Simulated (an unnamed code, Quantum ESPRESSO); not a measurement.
# Work function of Ca(111), 5 layers, one monolayer of Zn on hcp sites, part 4 of 5

How much energy does it take to lift an electron out of Ca(111), 5 layers, one monolayer of Zn on hcp sites, and how far do the settings matter?

Quantum ESPRESSO 7.5; plane-wave DFT, PBE, GBRV ultrasoft pseudopotentials; geometry and cross-check by the unnamed code with PAW datasets.

So far. Step 8 (SCF with pw.x: open boundaries by the effective …): The upper level is 3.550 eV against 3.550 eV from the periodic run.

## (9) SCF with pw.x: Wu-Cohen, GBRV ultrasoft

Next, another level on the same atoms.

Level of this step: plane-wave DFT, Wu-Cohen, GBRV ultrasoft pseudopotentials made under PBE (Quantum ESPRESSO 7.5). input_dft overrides the functional of the files.

The input, gbrv-wc.in:

```
&control
  prefix = 'gbrv-wc'
  outdir = './out'
  pseudo_dir = './pseudo'
  calculation = 'scf'
  tprnfor = .true.
/
&system
  ibrav = 0
  nat = 6
  ntyp = 2
  ecutwfc = 40
  ecutrho = 200
  input_dft = 'wc'
  occupations = 'smearing'
  smearing = 'mv'
  degauss = 0.02
  assume_isolated = 'esm'
  esm_bc = 'bc1'
/
&electrons
  conv_thr = 1e-07
  mixing_beta = 0.4
  electron_maxstep = 120
  mixing_mode = 'local-TF'
/
ATOMIC_SPECIES
  Ca  40.0780  ca_pbe_v1.uspp.F.UPF
  Zn  65.3800  zn_pbe_v1.uspp.F.UPF
CELL_PARAMETERS angstrom
  3.94565583902055 0.00000000000000 0.00000000000000
  1.97282791951028 3.41703819118220 0.00000000000000
  0.00000000000000 0.00000000000000 31.88645800830000
ATOMIC_POSITIONS crystal
  Ca  0.666666666667 0.666666666667 -0.233787898200
  Ca  -0.000000000000 -0.000000000000 -0.132753957600
  Ca  0.333333333333 0.333333333333 -0.031720017100
  Ca  0.666666666667 0.666666666667 0.067817435210
  Ca  -0.000000000000 -0.000000000000 0.167219043425
  Zn  0.666666666667 0.666666666667 0.233787898200
K_POINTS automatic
  6 6 1 0 0 0
```

Command:

```console
$ OMP_NUM_THREADS=1 mpirun -n 4 pw.x -nk 2 -in gbrv-wc.in > gbrv-wc.out
```

The log of the run:

```text
[banner, memory and clock lines left out]
Program PWSCF v.7.5 starts
[citation notice left out]

[...]
Message from routine setup:
[...]
bravais-lattice index     =            0
     lattice parameter (alat)  =       7.4562  a.u.
     unit-cell volume          =    2901.1616 (a.u.)^3
     number of atoms/cell      =            6
     number of atomic types    =            2
     number of electrons       =        70.00
     number of Kohn-Sham states=           42
     kinetic-energy cutoff     =      40.0000  Ry
     charge density cutoff     =     200.0000  Ry
     scf convergence threshold =      1.0E-07
     mixing beta               =       0.4000
     number of iterations used =            8  local-TF  mixing
     Exchange-correlation= WC
                           (   1   4  11   4   0   0   0)

     Effective Screening Medium Method
     Boundary Conditions: Vacuum-Slab-Vacuum
     total charge in unit cell        =   0.0000
     grid points for fit at edges     =        4

[...]
PseudoPot. # 1 for Ca read from file:
     ./pseudo/ca_pbe_v1.uspp.F.UPF
     Pseudo is Ultrasoft + core correction, Zval = 10.0
     Generated by new atomic code, or converted to UPF format
     Using radial grid of  845 points,  6 beta functions with:
                l(1) =   0
                l(2) =   0
                l(3) =   1
                l(4) =   1
                l(5) =   2
                l(6) =   2
     Q(r) pseudized with  8 coefficients,  rinner =    1.500   1.500   1.500
                                                       1.500   1.500

     PseudoPot. # 2 for Zn read from file:
     ./pseudo/zn_pbe_v1.uspp.F.UPF
     Pseudo is Ultrasoft, Zval = 20.0
     Generated by new atomic code, or converted to UPF format
     Using radial grid of  943 points,  6 beta functions with:
                l(1) =   0
                l(2) =   0
                l(3) =   1
                l(4) =   1
                l(5) =   2
                l(6) =   2
     Q(r) pseudized with  8 coefficients,  rinner =    1.100   1.100   1.100
                                                       1.100   1.100

     atomic species   valence    mass     pseudopotential
     Ca               10.00    40.07800     Ca( 1.00)
     Zn               20.00    65.38000     Zn( 1.00)

      6 Sym. Ops. (no inversion) found

[...]
number of k points=     7  Marzari-Vanderbilt smearing, width (Ry)=  0.0200
[...]
Dense  grid:   138559 G-vectors     FFT dimensions: (  36,  36, 288)

     Smooth grid:    98673 G-vectors     FFT dimensions: (  30,  30, 243)

     Initial potential from superposition of free atoms

     starting charge      69.9726, renormalised to      70.0000

     negative rho (up, down):  4.451E-04 0.000E+00
     Starting wfcs are   63 randomized atomic wfcs

     Self-consistent Calculation

     iteration #  1     ecut=    40.00 Ry     beta= 0.40
     Davidson diagonalization with overlap
     ethr =  1.00E-02,  avg # of iterations =  1.0

     negative rho (up, down):  1.252E-05 0.000E+00

     total energy              =    -835.21510524 Ry
     estimated scf accuracy    <       0.95815655 Ry

     iteration #  2     ecut=    40.00 Ry     beta= 0.40
[...]
negative rho (up, down):  6.510E-08 0.000E+00

[...]
total energy              =    -835.37226713 Ry
     estimated scf accuracy    <       0.65008954 Ry

     iteration #  3     ecut=    40.00 Ry     beta= 0.40
[...]
negative rho (up, down):  2.701E-08 0.000E+00

[...]
total energy              =    -835.35666422 Ry
     estimated scf accuracy    <       0.31378332 Ry

     iteration #  4     ecut=    40.00 Ry     beta= 0.40
[...]
c_bands:  5 eigenvalues not converged
     c_bands:  1 eigenvalues not converged
[...]
total energy              =    -835.40886395 Ry
     estimated scf accuracy    <       0.04719115 Ry

     iteration #  5     ecut=    40.00 Ry     beta= 0.40
[...]
c_bands:  3 eigenvalues not converged
     c_bands:  3 eigenvalues not converged
     c_bands:  1 eigenvalues not converged
[...]
total energy              =    -835.44881793 Ry
     estimated scf accuracy    <       0.11090858 Ry

     iteration #  6     ecut=    40.00 Ry     beta= 0.40
[...]
total energy              =    -835.44883709 Ry
     estimated scf accuracy    <       0.04946774 Ry

[...]
iteration # 24     ecut=    40.00 Ry     beta= 0.40
[...]
negative rho (up, down):  2.055E-04 0.000E+00

[...]
total energy              =    -835.44928141 Ry
     estimated scf accuracy    <       0.00000106 Ry

     iteration # 25     ecut=    40.00 Ry     beta= 0.40
[...]
c_bands:  2 eigenvalues not converged
[...]
negative rho (up, down):  2.751E-04 0.000E+00

[...]
total energy              =    -835.44921418 Ry
     estimated scf accuracy    <       0.00000275 Ry

     iteration # 26     ecut=    40.00 Ry     beta= 0.40
[...]
negative rho (up, down):  2.895E-04 0.000E+00

[...]
total energy              =    -835.44920721 Ry
     estimated scf accuracy    <       0.00000059 Ry

     iteration # 27     ecut=    40.00 Ry     beta= 0.40
[...]
negative rho (up, down):  3.177E-04 0.000E+00

[...]
End of self-consistent calculation

          k = 0.0000 0.0000 0.0000 ( 12415 PWs)   bands (ev):

  -129.4828 -83.6675 -83.6315 -83.6315 -45.7233 -45.3229 -45.3016 -45.2943
   -45.0484 -26.7715 -26.6392 -26.6392 -26.3595 -26.3185 -26.2727 -26.2727
   -26.2646 -26.2542 -26.2542 -26.2443 -26.2443 -26.0802 -26.0076 -26.0076
   -10.4711 -10.4164 -10.4164 -10.3938 -10.3938  -8.4669  -7.1786  -6.7424
    -6.0452  -5.2405  -4.4928  -3.3020  -2.7643  -2.2750  -1.7539  -1.2965
    -1.2277  -1.2268

          k = 0.0000 0.1925 0.0000 ( 12467 PWs)   bands (ev):

  -129.4828 -83.6675 -83.6315 -83.6315 -45.7213 -45.3208 -45.2993 -45.2927
   -45.0464 -26.7681 -26.6630 -26.6449 -26.3520 -26.3187 -26.2968 -26.2811
   -26.2789 -26.2674 -26.2607 -26.2602 -26.2491 -26.0774 -26.0326 -26.0136
   -10.4597 -10.4263 -10.4161 -10.3998 -10.3784  -8.1284  -6.7776  -6.3564
    -5.6781  -4.8880  -4.1286  -3.1955  -2.6632  -2.2364  -1.8397  -1.6829
    -1.6198  -1.4689

[...]
the Fermi energy is    -3.2989 ev

!    total energy              =    -835.44919413 Ry
     estimated scf accuracy    <       0.00000010 Ry
     smearing contrib. (-TS)   =      -0.00615077 Ry
     internal energy E=F+TS    =    -835.44304336 Ry

     The total energy is F=E-TS. E is the sum of the following terms:
     one-electron contribution =   14279.25442509 Ry
     hartree contribution      =   -7158.24891163 Ry
     xc contribution           =    -100.16483889 Ry
     ewald contribution        =   -7856.28371793 Ry

     convergence has been achieved in  27 iterations

     negative rho (up, down):  3.177E-04 0.000E+00

     Forces acting on atoms (cartesian axes, Ry/au):

     atom    1 type  1   force =     0.00000000    0.00000000    0.00519057
     atom    2 type  1   force =     0.00000000    0.00000000   -0.00138064
     atom    3 type  1   force =     0.00000000    0.00000000   -0.00192668
     atom    4 type  1   force =     0.00000000    0.00000000   -0.00015043
     atom    5 type  1   force =     0.00000000    0.00000000    0.00456694
     atom    6 type  2   force =     0.00000000    0.00000000   -0.00584555

     Total force =     0.009360     Total SCF correction =     0.001959
     SCF correction compared to forces is large: reduce conv_thr to get better values

[...]
```

Numbers from this step:

| Item | Value |
| --- | --- |
| free energy | -11366.8654 eV |
| Fermi energy | -3.299 eV |
| vacuum line at the lower end of the cell, over the Fermi level | 2.987 eV |
| vacuum line at the upper end of the cell, over the Fermi level | 3.611 eV |

Electrostatic potential energy of an electron; zero at the Fermi level. Table of potential energy, planar mean by z:

| z (Å) | potential energy, planar mean (eV) |
| --- | --- |
| -15 | 2.99 |
| -14 | 2.99 |
| -13 | 2.99 |
| -12 | 2.98 |
| -11 | 2.95 |
| -10 | 2.73 |
| -9 | 1.44 |
| -8 | -5.47 |
| -7 | -6.49 |
| -6 | 1.59 |
| -5 | -1.99 |
| -4 | -9.81 |
| -3 | 1.08 |
| -2 | -0.0541 |
| -1 | -11.4 |
| 0 | -0.00256 |
| 1 | 0.828 |
| 2 | -10.6 |
| 3 | -1.35 |
| 4 | 1.37 |
| 5 | -8.30 |
| 6 | -3.27 |
| 7 | -2.87 |
| 8 | -1.50 |
| 9 | 3.18 |
| 10 | 3.57 |
| 11 | 3.61 |
| 12 | 3.61 |
| 13 | 3.61 |
| 14 | 3.61 |
| 15 | 3.61 |

The upper face goes from 3.550 eV (PBE, GBRV) to 3.611 eV, a change of +0.061 eV.

## (10) Ground state: RPBE, GBRV ultrasoft

Level of this step: plane-wave DFT, RPBE, GBRV ultrasoft pseudopotentials made under PBE (Quantum ESPRESSO 7.5). input_dft overrides the functional of the files.

gbrv-rpbe.in is the input of step 9 with these lines changed:

```diff
@@ -1,3 +1,3 @@
 &control
-  prefix = 'gbrv-wc'
+  prefix = 'gbrv-rpbe'
   outdir = './out'
@@ -13,3 +13,3 @@
   ecutrho = 200
-  input_dft = 'wc'
+  input_dft = 'rpbe'
   occupations = 'smearing'
```

Command:

```console
$ OMP_NUM_THREADS=1 mpirun -n 4 pw.x -nk 2 -in gbrv-rpbe.in > gbrv-rpbe.out
```

The log of the run:

```text
[banner, memory and clock lines left out]
Program PWSCF v.7.5 starts
[citation notice left out]

[...]
Message from routine setup:
[...]
bravais-lattice index     =            0
     lattice parameter (alat)  =       7.4562  a.u.
     unit-cell volume          =    2901.1616 (a.u.)^3
     number of atoms/cell      =            6
     number of atomic types    =            2
     number of electrons       =        70.00
     number of Kohn-Sham states=           42
     kinetic-energy cutoff     =      40.0000  Ry
     charge density cutoff     =     200.0000  Ry
     scf convergence threshold =      1.0E-07
     mixing beta               =       0.4000
     number of iterations used =            8  local-TF  mixing
     Exchange-correlation= RPBE
                           (   1   4  44   4   0   0   0)

     Effective Screening Medium Method
     Boundary Conditions: Vacuum-Slab-Vacuum
     total charge in unit cell        =   0.0000
     grid points for fit at edges     =        4

[...]
PseudoPot. # 1 for Ca read from file:
     ./pseudo/ca_pbe_v1.uspp.F.UPF
     Pseudo is Ultrasoft + core correction, Zval = 10.0
     Generated by new atomic code, or converted to UPF format
     Using radial grid of  845 points,  6 beta functions with:
                l(1) =   0
                l(2) =   0
                l(3) =   1
                l(4) =   1
                l(5) =   2
                l(6) =   2
     Q(r) pseudized with  8 coefficients,  rinner =    1.500   1.500   1.500
                                                       1.500   1.500

     PseudoPot. # 2 for Zn read from file:
     ./pseudo/zn_pbe_v1.uspp.F.UPF
     Pseudo is Ultrasoft, Zval = 20.0
     Generated by new atomic code, or converted to UPF format
     Using radial grid of  943 points,  6 beta functions with:
                l(1) =   0
                l(2) =   0
                l(3) =   1
                l(4) =   1
                l(5) =   2
                l(6) =   2
     Q(r) pseudized with  8 coefficients,  rinner =    1.100   1.100   1.100
                                                       1.100   1.100

     atomic species   valence    mass     pseudopotential
     Ca               10.00    40.07800     Ca( 1.00)
     Zn               20.00    65.38000     Zn( 1.00)

      6 Sym. Ops. (no inversion) found

[...]
number of k points=     7  Marzari-Vanderbilt smearing, width (Ry)=  0.0200
[...]
Dense  grid:   138559 G-vectors     FFT dimensions: (  36,  36, 288)

     Smooth grid:    98673 G-vectors     FFT dimensions: (  30,  30, 243)

     Initial potential from superposition of free atoms

     starting charge      69.9726, renormalised to      70.0000

     negative rho (up, down):  4.451E-04 0.000E+00
     Starting wfcs are   63 randomized atomic wfcs

     Self-consistent Calculation

     iteration #  1     ecut=    40.00 Ry     beta= 0.40
     Davidson diagonalization with overlap
     ethr =  1.00E-02,  avg # of iterations =  1.0

     negative rho (up, down):  7.229E-06 0.000E+00

     total energy              =    -836.23748975 Ry
     estimated scf accuracy    <       1.13826297 Ry

     iteration #  2     ecut=    40.00 Ry     beta= 0.40
[...]
negative rho (up, down):  5.465E-08 0.000E+00

[...]
total energy              =    -836.34314024 Ry
     estimated scf accuracy    <       0.65304473 Ry

     iteration #  3     ecut=    40.00 Ry     beta= 0.40
[...]
negative rho (up, down):  1.427E-08 0.000E+00

[...]
total energy              =    -836.38375032 Ry
     estimated scf accuracy    <       0.34679990 Ry

     iteration #  4     ecut=    40.00 Ry     beta= 0.40
[...]
c_bands:  1 eigenvalues not converged
[...]
total energy              =    -836.44208924 Ry
     estimated scf accuracy    <       0.04558845 Ry

     iteration #  5     ecut=    40.00 Ry     beta= 0.40
[...]
c_bands:  1 eigenvalues not converged
     c_bands:  4 eigenvalues not converged
     c_bands:  3 eigenvalues not converged
     c_bands:  5 eigenvalues not converged
[...]
total energy              =    -836.47285166 Ry
     estimated scf accuracy    <       0.06722393 Ry

     iteration #  6     ecut=    40.00 Ry     beta= 0.40
[...]
c_bands:  1 eigenvalues not converged
     c_bands:  2 eigenvalues not converged
[...]
total energy              =    -836.48236694 Ry
     estimated scf accuracy    <       0.10910178 Ry

[...]
iteration # 45     ecut=    40.00 Ry     beta= 0.40
[...]
negative rho (up, down):  2.711E-04 0.000E+00

[...]
total energy              =    -836.47857985 Ry
     estimated scf accuracy    <       0.00000129 Ry

     iteration # 46     ecut=    40.00 Ry     beta= 0.40
[...]
negative rho (up, down):  2.724E-04 0.000E+00

[...]
total energy              =    -836.47857998 Ry
     estimated scf accuracy    <       0.00000011 Ry

     iteration # 47     ecut=    40.00 Ry     beta= 0.40
[...]
negative rho (up, down):  2.825E-04 0.000E+00

[...]
total energy              =    -836.47857600 Ry
     estimated scf accuracy    <       0.00000015 Ry

     iteration # 48     ecut=    40.00 Ry     beta= 0.40
[...]
negative rho (up, down):  2.993E-04 0.000E+00

[...]
End of self-consistent calculation

          k = 0.0000 0.0000 0.0000 ( 12415 PWs)   bands (ev):

  -129.4511 -83.6338 -83.6011 -83.6011 -45.7894 -45.3970 -45.3743 -45.3676
   -45.1356 -26.7978 -26.6662 -26.6662 -26.3888 -26.3504 -26.3069 -26.3069
   -26.2977 -26.2867 -26.2867 -26.2772 -26.2772 -26.1283 -26.0533 -26.0533
   -10.3778 -10.3252 -10.3252 -10.3043 -10.3043  -8.2858  -7.0127  -6.5797
    -5.8848  -5.0804  -4.3245  -3.1773  -2.6230  -2.1283  -1.6062  -1.1579
    -1.0515  -1.0500

          k = 0.0000 0.1925 0.0000 ( 12467 PWs)   bands (ev):

  -129.4511 -83.6338 -83.6011 -83.6011 -45.7875 -45.3950 -45.3720 -45.3661
   -45.1337 -26.7945 -26.6890 -26.6717 -26.3816 -26.3503 -26.3299 -26.3130
   -26.3128 -26.2991 -26.2932 -26.2930 -26.2818 -26.1256 -26.0772 -26.0591
   -10.3666 -10.3346 -10.3247 -10.3104 -10.2894  -7.9467  -6.6143  -6.1962
    -5.5206  -4.7320  -3.9664  -3.0636  -2.5143  -2.0792  -1.6781  -1.5129
    -1.4550  -1.2953

[...]
the Fermi energy is    -3.1558 ev

!    total energy              =    -836.47857066 Ry
     estimated scf accuracy    <       0.00000007 Ry
     smearing contrib. (-TS)   =      -0.00596059 Ry
     internal energy E=F+TS    =    -836.47261007 Ry

     The total energy is F=E-TS. E is the sum of the following terms:
     one-electron contribution =   14278.87595953 Ry
     hartree contribution      =   -7157.69325583 Ry
     xc contribution           =    -101.37159585 Ry
     ewald contribution        =   -7856.28371793 Ry

     convergence has been achieved in  48 iterations

     negative rho (up, down):  2.993E-04 0.000E+00

     Forces acting on atoms (cartesian axes, Ry/au):

     atom    1 type  1   force =     0.00000000    0.00000000    0.00047657
     atom    2 type  1   force =     0.00000000    0.00000000   -0.00132416
     atom    3 type  1   force =     0.00000000    0.00000000   -0.00209906
     atom    4 type  1   force =     0.00000000    0.00000000    0.00007541
     atom    5 type  1   force =     0.00000000    0.00000000   -0.00206088
     atom    6 type  2   force =     0.00000000    0.00000000    0.00488808

     Total force =     0.005876     Total SCF correction =     0.000699
     SCF correction compared to forces is large: reduce conv_thr to get better values

[...]
```

This step gave:

| Item | Value |
| --- | --- |
| free energy | -11380.8707 eV |
| Fermi energy | -3.156 eV |
| vacuum line at the lower end of the cell, over the Fermi level | 2.912 eV |
| vacuum line at the upper end of the cell, over the Fermi level | 3.400 eV |

Electrostatic potential energy of an electron; zero at the Fermi level. The potential energy, planar mean by z:

| z (Å) | potential energy, planar mean (eV) |
| --- | --- |
| -15 | 2.91 |
| -14 | 2.91 |
| -13 | 2.91 |
| -12 | 2.91 |
| -11 | 2.87 |
| -10 | 2.64 |
| -9 | 1.33 |
| -8 | -5.61 |
| -7 | -6.65 |
| -6 | 1.43 |
| -5 | -2.17 |
| -4 | -9.98 |
| -3 | 0.919 |
| -2 | -0.227 |
| -1 | -11.5 |
| 0 | -0.180 |
| 1 | 0.655 |
| 2 | -10.8 |
| 3 | -1.53 |
| 4 | 1.21 |
| 5 | -8.47 |
| 6 | -3.52 |
| 7 | -3.17 |
| 8 | -1.80 |
| 9 | 2.92 |
| 10 | 3.35 |
| 11 | 3.39 |
| 12 | 3.40 |
| 13 | 3.40 |
| 14 | 3.40 |
| 15 | 3.40 |

The upper face goes from 3.550 eV (PBE, GBRV) to 3.400 eV, a change of -0.150 eV.

(Part 4 of 5 ends here.)

[Logs are printed without paths, hosts, clocks, repeated set-up lines and the standing remarks that a program may print on its own settings, such as how far it seeks lower states.]

[Hosts, paths, dates, database ids (printed as entryN), source tags and the programs' standing remarks are cut or masked in the printed files.]

[Maps of the electrostatic potential energy from the unnamed code leave out the sawtooth potential of an applied field or a dipole correction, so their vacuum need not be flat; planar profiles and work functions include it.]
